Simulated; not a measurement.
# Gaps and decay in MgBr2/CdBr2 stacks, part 2 of 4

Wanted: band edges and complex bands along the stacking of MgBr2/CdBr2. The crystals are MgBr2 1T layers and CdBr2 1T layers, on a common net of side 3.83 Å (+0.0 % and -4.2 % against typed lattice constants near PBE's). Layer spacings come from each crystal relaxed along the normal on that net, and the joins take the mean spacing. The stacks are then relaxed. The first steps treat the bulk crystals alone.

PBE+D3(BJ) DFT, plane waves, PAW files (the session's first sound run).

So far, gap on the k-mesh (eV): step 3 (band edges, strain 0, crystal MgBr2 1T layers) 4.33.

The structure was built from a prototype and need not be the compound's stable phase.

## Step 4: Relaxing along the normal, strain -0.0425, crystal CdBr2 1T layers

This step: PBE+D3(BJ) DFT, plane waves, PAW files.

System of this step: CdBr2. The structure is trigonal, space group P-3m1 (No. 164). The conventional cell has a = 3.830 Å, b = 3.830 Å, c = 6.270 Å, α = 90.00°, β = 90.00°, γ = 120.00°. Br has 3 Cd at 2.70 Å nearest. Nearest to Cd lie 6 Br at 2.70 Å. Farther neighbours and most contacts between anions are not listed.

The crystal is held to the common net and relaxed along the normal.

The input, input.yaml:

```yaml
crystal:
  lattice:
    - [3.83, 0.0, 0.0]
    - [-1.915, 3.3168772965, 0.0]
    - [0.0, 0.0, 6.27]
  atoms:
    - { symbol: Br, position: [0.3333333333, 0.6666666667, 0.0] }
    - { symbol: Cd, position: [0.0, 0.0, 0.2472089314] }
    - { symbol: Br, position: [0.6666666667, 0.3333333333, 0.4944178628] }
kpoints:
  mp_grid: { grid: [8, 8, 4] }
scf:
  occupations: { method: fixed }
  max_iter: 120
hamiltonian:
  xc: pbe
  dispersion: d3bj
output: {}
relax:
  f_tol: 0.01
  max_steps: 40
  cell: { fix: [a, b, angles] }
```

Started as:

```sh
> dft run input.yaml --threads 4 --pin off --max-ram 8192MiB --backend cpu --events-out ev --progress --plain --runs-dir out
```

Numbers of over 12 decimals in the logs are rounded to 6 here.

The log of the run:

```text
[...]
Crystal: 3 atoms, lattice volume = 79.652 Å³
Basis set: ecut = 420 eV, 1545 PW (Γ), exchange–correlation on 54×54×90 points (8 copies of the dense FFT grid, shifted against one another)
Bands: 21, of which v1, the nominal top of the filled ones, is band 17 counted from 1 (16 counted from 0)
Symmetry: 12 space group operations
[...]
k-points: 35 of 256
[...]
SCF iter   1: F=—  HF=-13824.110506 eV  |F-HF|=—  |Δ(HF+E_count)|=         —  Δρ=4.86e-4  dr2=1.15e-4  ethr=1.77e-3  ⟨swp⟩=5.3  Hψ=2987  notcnv=0  defer=69
[...]
SCF iter   6: F=-13824.111247 eV  HF=-13824.111247 eV  |F-HF|=1.60e-8  |Δ(HF+E_count)|=   2.20e-7  Δρ=2.31e-6  dr2=6.52e-9  ethr=2.94e-10  ⟨swp⟩=5.0  Hψ=2799  notcnv=0
SCF 1 converged in 6 iterations: F = -13824.111247 eV  dr2 = 6.52e-9
[...]
relax step   1: F+E_penalty+E_count = -13824.11124734 eV  Δ(F+E_penalty+E_count) = +0.000e0 eV  max|allowed force component| = 7.180e-1 eV/Å  Δτ_max = 0.0000 Å  P = +5.447 GPa  Ω = 79.652 Å³  fix = [a, b, alpha, beta, gamma]  reactions: a +5.889, b +5.889 GPa  (6 SCF iters, dr2 threshold 1.00e-7 eV, accepted)
Crystal: 3 atoms, lattice volume = 80.726 Å³
Basis set: ecut = 420 eV, 1581 PW (Γ), exchange–correlation on 54×54×90 points (8 copies of the dense FFT grid, shifted against one another)
[...]
SCF iter   6: F=-13824.092197 eV  HF=-13824.092197 eV  |F-HF|=5.43e-7  |Δ(HF+E_count)|=   6.02e-6  Δρ=1.63e-5  dr2=2.56e-7  ethr=8.82e-10  ⟨swp⟩=4.1  Hψ=3509  notcnv=0
SCF 2 converged in 6 iterations: F = -13824.092197 eV  dr2 = 2.56e-7
relax step   2: F+E_penalty+E_count = -13824.09219716 eV  Δ(F+E_penalty+E_count) = +1.905e-2 eV  max|allowed force component| = 7.740e-1 eV/Å  Δτ_max = 0.1944 Å  P = -0.257 GPa  Ω = 80.726 Å³  energy of the carried Pulay correction = -2.054e-4 eV  fix = [a, b, alpha, beta, gamma]  (6 SCF iters, dr2 threshold 3.00e-7 eV, rejected (line search))
Crystal: 3 atoms, lattice volume = 81.511 Å³
Basis set: ecut = 420 eV, 1617 PW (Γ), exchange–correlation on 54×54×90 points (8 copies of the dense FFT grid, shifted against one another)
[...]
SCF iter   9: F=-13824.186890 eV  HF=-13824.186890 eV  |F-HF|=3.64e-11  |Δ(HF+E_count)|=   1.34e-9  Δρ=1.12e-7  dr2=1.20e-11  ethr=1.00e-12  ⟨swp⟩=5.9  Hψ=4262  notcnv=0
SCF 3 converged in 9 iterations: F = -13824.186890 eV  dr2 = 1.20e-11
relax step   3: F+E_penalty+E_count = -13824.18688989 eV  Δ(F+E_penalty+E_count) = -7.564e-2 eV  max|allowed force component| = 1.146e-2 eV/Å  Δτ_max = 0.0688 Å  P = +2.086 GPa  Ω = 81.511 Å³  energy of the carried Pulay correction = -3.528e-4 eV  fix = [a, b, alpha, beta, gamma]  reactions: a +2.955, b +2.955 GPa  (9 SCF iters, accepted)
[...]
relax step   4: F+E_penalty+E_count = -13824.18810547 eV  Δ(F+E_penalty+E_count) = -1.216e-3 eV  max|allowed force component| = 7.860e-3 eV/Å  Δτ_max = 0.0131 Å  P = +1.916 GPa  Ω = 82.330 Å³  energy of the carried Pulay correction = -5.039e-4 eV  fix = [a, b, alpha, beta, gamma]  reactions: a +2.828, b +2.828 GPa  (5 SCF iters, dr2 threshold 3.00e-7 eV, accepted)
[...]
relax step   5: F+E_penalty+E_count = -13824.18822234 eV  Δ(F+E_penalty+E_count) = -1.169e-4 eV  max|allowed force component| = 8.364e-4 eV/Å  Δτ_max = 0.0071 Å  P = +1.865 GPa  Ω = 82.722 Å³  energy of the carried Pulay correction = -5.755e-4 eV  fix = [a, b, alpha, beta, gamma]  reactions: a +2.791, b +2.791 GPa  (6 SCF iters, dr2 threshold 2.10e-8 eV, accepted)
[...]
SCF iter   5: F=-13824.188709 eV  HF=-13824.188709 eV  |F-HF|=7.28e-12  |Δ(HF+E_count)|=  2.06e-10  Δρ=1.62e-7  dr2=1.63e-11  ethr=1.00e-12  ⟨swp⟩=7.0  Hψ=3924  notcnv=0
SCF 6 converged in 5 iterations: F = -13824.188709 eV  dr2 = 1.63e-11
relax step   6: F+E_penalty+E_count = -13824.18870932 eV  Δ(F+E_penalty+E_count) = -4.870e-4 eV  max|allowed force component| = 8.930e-4 eV/Å  Δτ_max = 0.0000 Å  P = +1.859 GPa  Ω = 82.722 Å³  fix = [a, b, alpha, beta, gamma]  reactions: a +2.787, b +2.787 GPa  stress off target by 1.09e-3 GPa on what of the cell is left free  SCF on the basis re-selected at this cell (its energy is not comparable with the rows above)  (5 SCF iters)
[...]
SCF converged after 5 iterations
Free energy (F): -13824.188709 eV
[...]
Internal energy: -13824.188709 eV  (E = F + TS)
E sigma→0 (E₀):  -13824.188709 eV
Fermi energy:    4.939174 eV
[...]
--- Forces (eV/Å), atoms counted from 1 ---
  atom   1  Br     0.00000000    -0.00000000     0.00089302
  atom   2  Cd    -0.00000000     0.00000000     0.00000000
  atom   3  Br     0.00000000     0.00000000    -0.00089302
  max |Σ_I F_I| component: 3.70e-17 eV/Å
--- Stress (GPa, compression-positive) ---
        2.787320       0.000000       0.000000
        0.000000       2.787320       0.000000
       -0.000000       0.000000       0.001093
  P = ⅓ Tr σ = 1.8586 GPa (18.586 kbar)
--- Relaxed structure (5 steps of the walk, 4 accepted, 1 SCFs on fresh bases) ---
[...]
cell:  # Å, volume = 82.7223 Å³
    - [3.830000, 0, 0]
    - [-1.915000, 3.316877, 0]
    - [0, 0, 6.511702]
  atoms:
    - { symbol: Br, position: [0.333333, 0.666667, -0.0077451] }
    - { symbol: Cd, position: [0, 0, 0.2472089314] }
    - { symbol: Br, position: [0.666667, 0.333333, 0.502163] }
```

Elapsed: 4.2 s, on 4 threads of Arm Neoverse V2, shared host; peak memory 0.4 GiB; 15 s of CPU time.

The steps of the relaxation:

```csv
step,energy less that of the first step (eV),largest force component (eV/Å),pressure (GPa),volume (Å³)
1,0.0000,0.7180,5.45,79.65
2,0.0191,0.7740,-0.26,80.73
3,-0.0756,0.0115,2.09,81.51
4,-0.0769,0.0079,1.92,82.33
5,-0.0770,0.0008,1.86,82.72
6*,-0.0775,0.0009,1.86,82.72
```

Relaxation steps marked * repeat the geometry before them on a plane-wave basis chosen anew for their cell, so energy and pressure can jump there. Relaxation step 2 was tried and not accepted.

Forces are held to the 12 operations that the run works with; a distortion that breaks them can't arise in this run.

```csv
"conventional cell, symmetrised",before,after,change
a (Å),3.830,3.830,+0.0 %
b (Å),3.830,3.830,+0.0 %
c (Å),6.270,6.512,+3.9 %
volume (Å³/atom),26.55,27.57,+3.9 %
```

The atoms that moved most (Å, as changes of fractional coordinates times the final cell):

```csv
atom,dx,dy,dz,length
Br1,0.000,0.000,-0.050,0.050
Br3,0.000,0.000,0.050,0.050
```

The relaxed structure:

```cif
data_structure
_symmetry_space_group_name_H-M 'P 1'
_symmetry_Int_Tables_number 1
_cell_length_a 3.8300
_cell_length_b 3.8300
_cell_length_c 6.5117
_cell_angle_alpha 90.000
_cell_angle_beta 90.000
_cell_angle_gamma 120.000
_cell_volume 82.72
loop_
_atom_site_label
_atom_site_type_symbol
_atom_site_fract_x
_atom_site_fract_y
_atom_site_fract_z
_atom_site_occupancy
Br1 Br 0.33333 0.66667 0.99225 1
Cd2 Cd 0.00000 0.00000 0.24721 1
Br3 Br 0.66667 0.33333 0.50216 1
```

Numbers from this step:

* free energy: -13824.1887 eV
* Fermi energy: 4.939 eV
* pressure: 1.859 GPa

The relaxation ends with a largest force component of 8.9e-4 eV/Å.

## Step 5: Band edges, strain -0.0425, crystal CdBr2 1T layers

This step: PBE DFT, plane waves, PAW files.

The band edges of the next crystal.

The input, input.yaml:

```yaml
crystal:
  lattice:
    - [3.83, 0.0, 0.0]
    - [-1.915, 3.3168772965, 0.0]
    - [0.0, 0.0, 6.5117019628]
  atoms:
    - { symbol: Br, position: [0.3333333333, 0.6666666667, -0.0077451044] }
    - { symbol: Cd, position: [0.0, 0.0, 0.2472089314] }
    - { symbol: Br, position: [0.6666666667, 0.3333333333, 0.5021629672] }
kpoints:
  mp_grid: { grid: [8, 8, 4] }
  band_path: { path: [VBM, CBM], npoints: 24 }
scf:
  occupations: { method: fixed }
  max_iter: 120
hamiltonian:
  xc: pbe
output:
  eigenvalues: true
checkpoint:
  write: CdBr2.run
  compress: false
  write_wavefunctions: false
```

The log of the run:

```text
[...]
Crystal: 3 atoms, lattice volume = 82.722 Å³
Basis set: ecut = 420 eV, 1629 PW (Γ)
Bands: 21, of which v1, the nominal top of the filled ones, is band 17 counted from 1 (16 counted from 0)
Symmetry: 12 space group operations
[...]
k-points: 35 of 256
[...]
SCF iter   1: F=—  HF=-13823.314796 eV  |F-HF|=—  |Δ(HF+E_count)|=         —  Δρ=4.98e-4  dr2=2.06e-4  ethr=1.77e-3  ⟨swp⟩=5.2  Hψ=2985  notcnv=0  defer=70
[...]
SCF iter   6: F=-13823.315754 eV  HF=-13823.315754 eV  |F-HF|=1.04e-8  |Δ(HF+E_count)|=   1.29e-7  Δρ=2.15e-6  dr2=5.13e-9  ethr=2.94e-10  ⟨swp⟩=7.5  Hψ=2826  notcnv=0
SCF 1 converged in 6 iterations: F = -13823.315754 eV  dr2 = 5.13e-9
[...]
SCF converged after 6 iterations
Free energy (F): -13823.315754 eV
[...]
Internal energy: -13823.315754 eV  (E = F + TS)
E sigma→0 (E₀):  -13823.315754 eV
Fermi energy:    4.939172 eV
[...]
--- Band table (eV; the first three rows and the last of 35) ---
  k-point 0: bands = [... 13 lower, 4.5059, 4.5059, 4.8175, 4.8175, 7.7395, 10.4754, 13.4979, 13.4979]
  k-point 1: bands = [... 13 lower, 4.4468, 4.4468, 4.8855, 4.8855, 8.3957, 10.4546, 13.4104, 13.4104]
  k-point 2: bands = [... 13 lower, 4.4020, 4.4020, 4.9392, 4.9392, 9.0737, 10.3457, 13.3285, 13.3285]
  k-point 34: bands = [... 13 lower, 2.4582, 2.7172, 4.3990, 4.4953, 9.2575, 11.1606, 11.6504, 13.7290]
```

The job ended after 2.6 s (4 threads; peak memory 0.36 GiB; 9.3 s of CPU time).

This step gave:

* free energy: -13823.3158 eV
* gap on the k-mesh: 2.800 eV
* gap on path: 2.800 eV, by band count; negative where bands overlap
* edge places on path: 0, 0.4825 1/A along the path

The electronic bands at the labelled points (eV, zero at the Fermi level (highest filled level under fixed occupations); v1 is the highest filled band, c1 the lowest empty one):

```csv
point,v4,v3,v2,v1,c1,c2
VBM,-0.54,-0.54,0.00,0.00,4.13,5.41
halfway,-0.49,-0.49,-0.05,-0.05,3.46,5.52
CBM,-0.43,-0.43,-0.12,-0.12,2.80,5.54
```

The searched edges give 2.80 eV, as on the mesh.

## Step 6: Relaxation, stack MgBr2 9 / CdBr2 3, atomic layers of each crystal 9×3

This step: PBE+D3(BJ) DFT, plane waves, PAW files.

System of this step: MgBr2 (9) / CdBr2 (3). The cell holds 12 atoms: 8 Br, 3 Mg and 1 Cd. Its edges and angles: a = 3.830 Å, b = 3.830 Å, c = 25.303 Å, α = 90.0°, β = 90.0°, γ = 120.0°. Regions: 0: MgBr2, 9 atoms (6 Br and 3 Mg); 1: CdBr2, 3 atoms (2 Br and 1 Cd). The structure's axis is c.

The stack is relaxed at a fixed cell, since the spacings at the joins were only estimated. The total length stays as laid.

The input, input.yaml:

```yaml
crystal:
  lattice:
    - [3.83, 0.0, 0.0]
    - [-1.915, 3.3168772965, 0.0]
    - [0.0, 0.0, 25.3028271607]
  atoms:
    - { symbol: Br, position: [0.3333333333, 0.6666666667, 0.0] }
    - { symbol: Mg, position: [0.0, 0.0, 0.0595732946] }
    - { symbol: Br, position: [0.6666666667, 0.3333333333, 0.1191465892] }
    - { symbol: Br, position: [0.3333333333, 0.6666666667, 0.2475497445] }
    - { symbol: Mg, position: [0.0, 0.0, 0.3071230391] }
    - { symbol: Br, position: [0.6666666667, 0.3333333333, 0.3666963337] }
    - { symbol: Br, position: [0.3333333333, 0.6666666667, 0.495099489] }
    - { symbol: Mg, position: [0.0, 0.0, 0.5546727836] }
    - { symbol: Br, position: [0.6666666667, 0.3333333333, 0.6142460782] }
    - { symbol: Br, position: [0.3333333333, 0.6666666667, 0.7415104226] }
    - { symbol: Cd, position: [0.0, 0.0, 0.8071230391] }
    - { symbol: Br, position: [0.6666666667, 0.3333333333, 0.8727356556] }
kpoints:
  mp_grid: { grid: [8, 8, 2] }
scf:
  occupations: { method: fixed }
  max_iter: 120
hamiltonian:
  xc: pbe
  dispersion: d3bj
output:
  eigenvalues: false
  forces: true
relax:
  f_tol: 0.02
  max_steps: 40
```

The log of the run:

```text
settings of this run that can trade accuracy for cost: output.eigenvalues: false. Do not mix this run's numbers with those of runs without the same settings; the input reference describes each key
[...]
Crystal: 12 atoms, lattice volume = 321.438 Å³
Basis set: ecut = 420 eV, 6301 PW (Γ), exchange–correlation on 54×54×360 points (8 copies of the dense FFT grid, shifted against one another)
Bands: 65, of which v1, the nominal top of the filled ones, is band 53 counted from 1 (52 counted from 0)
Symmetry: 12 space group operations
[...]
k-points: 20 of 128
[...]
SCF iter   1: F=—  HF=-36310.475102 eV  |F-HF|=—  |Δ(HF+E_count)|=         —  Δρ=5.61e-4  dr2=8.96e-3  ethr=1.77e-3  ⟨swp⟩=5.8  Hψ=4517  notcnv=0  defer=174
[...]
SCF iter   6: F=-36310.472399 eV  HF=-36310.472399 eV  |F-HF|=2.21e-7  |Δ(HF+E_count)|=   6.78e-7  Δρ=1.19e-5  dr2=5.66e-7  ethr=3.64e-9  ⟨swp⟩=3.0  Hψ=4744  notcnv=0
SCF 1 converged in 6 iterations: F = -36310.472399 eV  dr2 = 5.66e-7
[...]
relax step   1: F+E_penalty+E_count = -36310.47239924 eV  Δ(F+E_penalty+E_count) = +0.000e0 eV  max|allowed force component| = 1.743e-3 eV/Å  Δτ_max = 0.0000 Å  (6 SCF iters, dr2 threshold 1.00e-5 eV, accepted)
[...]
SCF iter   2: F=-36310.472400 eV  HF=-36310.472399 eV  |F-HF|=7.67e-8  |Δ(HF+E_count)|=   1.98e-5  Δρ=4.48e-6  dr2=9.96e-8  ethr=9.43e-11  ⟨swp⟩=3.0  Hψ=5253  notcnv=0
SCF 2 converged in 2 iterations: F = -36310.472400 eV  dr2 = 9.96e-8
relax step   2: F+E_penalty+E_count = -36310.47239951 eV  Δ(F+E_penalty+E_count) = -2.685e-7 eV  max|allowed force component| = 1.825e-3 eV/Å  Δτ_max = 0.0000 Å  (2 SCF iters, accepted)
SCF converged after 2 iterations
Free energy (F): -36310.472400 eV
[...]
Internal energy: -36310.472400 eV  (E = F + TS)
E sigma→0 (E₀):  -36310.472400 eV
Fermi energy:    3.490655 eV
[...]
--- Forces (eV/Å), atoms counted from 1 ---
  atom   1  Br     0.00000000    -0.00000000     0.00099376
  atom   2  Mg    -0.00000000     0.00000000    -0.00000251
  atom   3  Br    -0.00000000     0.00000000    -0.00033963
  atom   4  Br     0.00000000    -0.00000000     0.00002747
  atom   5  Mg     0.00000000     0.00000000     0.00000000
  atom   6  Br    -0.00000000     0.00000000    -0.00002747
  atom   7  Br     0.00000000    -0.00000000     0.00033963
  atom   8  Mg     0.00000000    -0.00000000     0.00000251
  atom   9  Br    -0.00000000     0.00000000    -0.00099376
  atom  10  Br    -0.00000000    -0.00000000     0.00182504
  atom  11  Cd     0.00000000     0.00000000     0.00000000
  atom  12  Br    -0.00000000     0.00000000    -0.00182504
  max |Σ_I F_I| component: 5.55e-17 eV/Å
--- Relaxed structure (2 steps of the walk, 2 accepted, 0 SCFs on fresh bases) ---
  F+E_penalty+E_count = -36310.47239951 eV   max|allowed force component| = 1.825e-3 eV/Å
  atoms:
    - { symbol: Br, position: [0.333333, 0.666667, 0.0] }
    - { symbol: Mg, position: [0.0, 0.0, 0.0595732946] }
    - { symbol: Br, position: [0.666667, 0.333333, 0.1191465892] }
    - { symbol: Br, position: [0.333333, 0.666667, 0.247550] }
    - { symbol: Mg, position: [0.0, 0.0, 0.3071230391] }
    - { symbol: Br, position: [0.666667, 0.333333, 0.366696] }
    - { symbol: Br, position: [0.333333, 0.666667, 0.495099] }
    - { symbol: Mg, position: [0.0, 0.0, 0.5546727836] }
    - { symbol: Br, position: [0.666667, 0.333333, 0.6142460782] }
    - { symbol: Br, position: [0.333333, 0.666667, 0.741510] }
    - { symbol: Cd, position: [0.0, 0.0, 0.8071230391] }
    - { symbol: Br, position: [0.666667, 0.333333, 0.8727356556] }
[...]
```

Wall time 7.1 s (4 threads); peak memory 0.93 GiB.

No atom moved by 0.005 Å in the relaxation.

This step gave:

| Property | Result |
| --- | --- |
| free energy | -36310.4724 eV |
| Fermi energy | 3.491 eV |

The largest force component on a free atom ends at 0.0018 eV/Å.

(Continued in part 3 of 4.)

[Logs are printed without paths, hosts, clocks, repeated set-up lines and the standing remarks that a program may print on its own settings, such as how far it seeks lower states.]

[Hosts, paths, dates, database ids (printed as entryN), source tags and the programs' standing remarks are cut or masked in the printed files.]
